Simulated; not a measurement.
# 4-layer 1T-PbCl2 (AA) in a perpendicular field, part 3 of 3

Wanted: the out-of-plane response of the 4-layer 1T-PbCl2 (AA). A positive field points along +c.

Plane-wave DFT, PBE-D3(BJ), built-in PAW (set soft_1); PAW set soft_1.

So far. Step 6 (Single point, field 0.2 V/Å): The dipole is 0.284 e·Å, and the gap 1.984 eV.

### 7. Single point, field 0.3 V/Å

Input file input.yaml:

```yaml
crystal:
  lattice:
    - [4.3490995173, 0.0, 0.0]
    - [-2.1745497587, 3.7664306656, 0.0]
    - [0.0, 0.0, 38.1068333052]
  atoms:
    - { symbol: Cl, position: [0.6666666667, 0.3333333333, 0.2361781135] }
    - { symbol: Pb, position: [0.0, 0.0, 0.2756492721] }
    - { symbol: Cl, position: [0.3333333333, 0.6666666667, 0.3148295099] }
    - { symbol: Cl, position: [0.6666666667, 0.3333333333, 0.3862097838] }
    - { symbol: Pb, position: [0.0, 0.0, 0.4253401389] }
    - { symbol: Cl, position: [0.3333333333, 0.6666666667, 0.4644603607] }
    - { symbol: Cl, position: [0.6666666667, 0.3333333333, 0.5355396393] }
    - { symbol: Pb, position: [0.0, 0.0, 0.5746598611] }
    - { symbol: Cl, position: [0.3333333333, 0.6666666667, 0.6137902162] }
    - { symbol: Cl, position: [0.6666666667, 0.3333333333, 0.6851704901] }
    - { symbol: Pb, position: [0.0, 0.0, 0.7243507279] }
    - { symbol: Cl, position: [0.3333333333, 0.6666666667, 0.7638218865] }
kpoints:
  mp_grid: { grid: [18, 18, 1] }
  band_path:
    path: [[0, 0, 0], [0.5, 0, 0], [0.33333333, 0.33333333, 0], [0, 0, 0]]
    npoints: 16
hamiltonian:
  xc: pbe
  dispersion: d3bj
  pseudopotentials: { kind: paw, paw: { folder: soft_1 } }
scf:
  occupations: { method: fermi_dirac, width: 0.02585 }
  convergence: { dr2_threshold: 1.0e-10 }
efield:
  axis: 3
  dipole_correction: true
  ramp_position: 0.9645
  ramp_width: 0.0709
  amplitude: 0.3
output:
  write_potential: true
  write_density: true
  volumetric_format: npy
```

The run is started by

```
dft run input.yaml --threads 4 --pin off --max-ram 8192MiB --backend cpu --events-out ev --progress --plain --runs-dir out
```

Numbers of over 12 decimals in the logs are rounded to 6 here.

What it wrote:

```text
[...]
Crystal: 12 atoms, lattice volume = 624.212 Å³
Basis set: ecut = 420 eV, 12253 PW (Γ)
Bands: 68, of which v1, the nominal top of the filled ones, is band 56 counted from 1 (55 counted from 0)
Symmetry: 6 space group operations
k-points: 37 of 324 (time reversal used)
[...]
k-point 0: bands = [... 52 lower, -1.5786, -1.4929, -1.2088, -0.8172, 1.1124, 1.6753, 2.2118, 2.7527, ... 8 higher]
  k-point 1: bands = [... 52 lower, -1.5649, -1.4817, -1.1951, -0.7994, 1.1828, 1.7417, 2.2784, 2.8214, ... 8 higher]
  k-point 2: bands = [... 52 lower, -1.5388, -1.4449, -1.1721, -0.7466, 1.3710, 1.9206, 2.4572, 2.7275, ... 8 higher]
  k-point 36: bands = [... 52 lower, -1.4452, -1.3687, -0.9091, -0.3481, 3.1331, 3.1463, 3.3146, 3.7165, ... 8 higher]
[key lines of the parts left out:]
SCF converged after 14 iterations
Free energy (F): -56287.376469 eV
Fermi energy:    0.408649 eV
Dipole field:    D = 0.123738 V/Å  (p = 0.426849 e·Å, saw-weighted, corrected)
```

Wall time 61 s (4 threads of Intel Xeon Platinum 8375C at 2.90GHz (Ice Lake), shared host); peak memory 2.2 GiB; 4 min of CPU time.

The dipole is 0.427 e·Å, and the gap 1.461 eV.

### 8. Response, atoms held

This step: plane-wave DFT, PBE-D3(BJ), built-in PAW (set soft_1); response to a field along the normal, atoms held; PAW set soft_1.

The dipoles give the slope, and the difference of two potentials shows where the field is screened.

Numbers from this step:

```yaml
equivalent_conductor_thickness_p_eps_0ae: 15.71 Å
distance_between_the_outer_atoms: 20.11 Å
```

The dipole of the cell by applied field:

```csv
applied field (V/Å),dipole of the cell (e·Å)
-0.100,-0.142
0.000,7.5e-7
0.100,0.142
0.200,0.284
0.300,0.427
```

Local field over the applied field, running mean. From the potentials at -0.1 and 0.1 V/Å; running mean over 2.8 Å. Table of local field over applied field by z:

z (Å), local field over applied field and a bar from the least value:
```
        5      0.998 ##############################
        6      0.983 #############################
        7      0.876 ##########################
        8      0.624 ################
        9      0.345 ######
       10      0.182 #
       11      0.185 #
       12      0.326 ######
       13      0.456 ##########
       14      0.433 ##########
       15      0.276 ####
       16      0.170 
       17      0.214 ##
       18      0.375 ########
       19      0.464 ###########
       20      0.392 ########
       21      0.228 ##
       22      0.167 
       23      0.258 ###
       24      0.421 #########
       25      0.462 ###########
       26      0.344 ######
       27      0.194 #
       28      0.175 
       29      0.320 ######
       30      0.592 ###############
       31      0.854 #########################
       32      0.978 #############################
       33      0.998 ##############################
```

The induced electron density oscillates, so the rows of the table below give means over windows of 1 Å about each position, cut where the curve ends. Its maxima inside the range that stand out by 2 % of the span (Å: e/Å³ per V/Å): 8.2: 0.00307, 10.9: 3.6e-4, 14.0: 0.00236, 16.5: 3.6e-4, 19.6: 0.00233, 22.2: 3.5e-4, 25.5: 0.00233, 28.0: 4.0e-4. Its minima: 10.1: -4.0e-4, 12.7: -0.00233, 15.9: -3.5e-4, 18.5: -0.00233, 21.6: -3.6e-4, 24.1: -0.00236, 27.2: -3.6e-4, 29.9: -0.00307.

Electrons, planar mean, per unit field. The induced electron density by z; means over each step:

z (Å), induced electron density (e/Å³ per V/Å) and a bar from the least value:
```
        5    0.00001 ###############
        6    0.00007 ################
        7    0.00067 ###################
        8    0.00253 ##############################
        9    0.00138 #######################
       10   -0.00004 ###############
       11    0.00000 ###############
       12   -0.00131 ########
       13   -0.00135 #######
       14    0.00186 ##########################
       15    0.00093 #####################
       16   -0.00007 ###############
       17   -0.00033 #############
       18   -0.00171 #####
       19   -0.00023 ##############
       20    0.00183 ##########################
       21    0.00048 ##################
       22    0.00004 ###############
       23   -0.00078 ###########
       24   -0.00191 ####
       25    0.00100 #####################
       26    0.00146 ########################
       27    0.00009 ################
       28    0.00010 ################
       29   -0.00120 ########
       30   -0.00259 
       31   -0.00082 ##########
       32   -0.00009 ###############
       33   -0.00001 ###############
```

The smaller of the gaps on the path and on the k-mesh, counted as 0 under 0.03 eV. The gap by applied field:

```csv
applied field (V/Å),gap (eV)
-0.100,2.48
0.000,2.81
0.100,2.48
0.200,1.98
0.300,1.46
```

By hand: between -0.1 and 0.1 V/Å the dipole changes by 0.2844 e·Å, a slope of 1.422 e·Å²/V. A perfect conductor of thickness t has p = ε₀AEt, so t = 180.95 × 1.422 / 16.381 = 15.71 Å (e/ε₀ = 180.95 V·Å, A in Å²).

The induced dipole is that of a conductor 15.71 Å thick.

### 9. What came out

- gap without field: 2.81 eV
- ionisation energy, upper face: 7.17 eV
- electron affinity, upper face: 4.36 eV
- equivalent conductor thickness, atoms held: 15.7 Å

In words: The induced dipole equals that of a perfect conductor 15.71 Å thick, while the outer atoms lie 20.11 Å apart; an out-of-plane ε follows only once a thickness t is chosen, by 1 − 1/ε = 15.71 Å / t. The gap goes from 2.81 eV to 1.46 eV at 0.3 V/Å. In a field the lowest empty level of a wide-gap layer can be a state in the vacuum, whose place depends on the cell. With the field reversed the gap is 2.48 eV at -0.1 V/Å. Semilocal functionals give gaps that are too small, and excitons are not included. Spin-orbit coupling is left out, which matters for the bands of elements this heavy.

[Logs are printed without paths, hosts, clocks, repeated set-up lines and the standing remarks that a program may print on its own settings, such as how far it seeks lower states.]

[Hosts, paths, dates, database ids (printed as entryN), source tags and the programs' standing remarks are cut or masked in the printed files.]

[Maps of the electrostatic potential energy from the program leave out the sawtooth potential of an applied field or a dipole correction, so their vacuum need not be flat; planar profiles and work functions include it.]
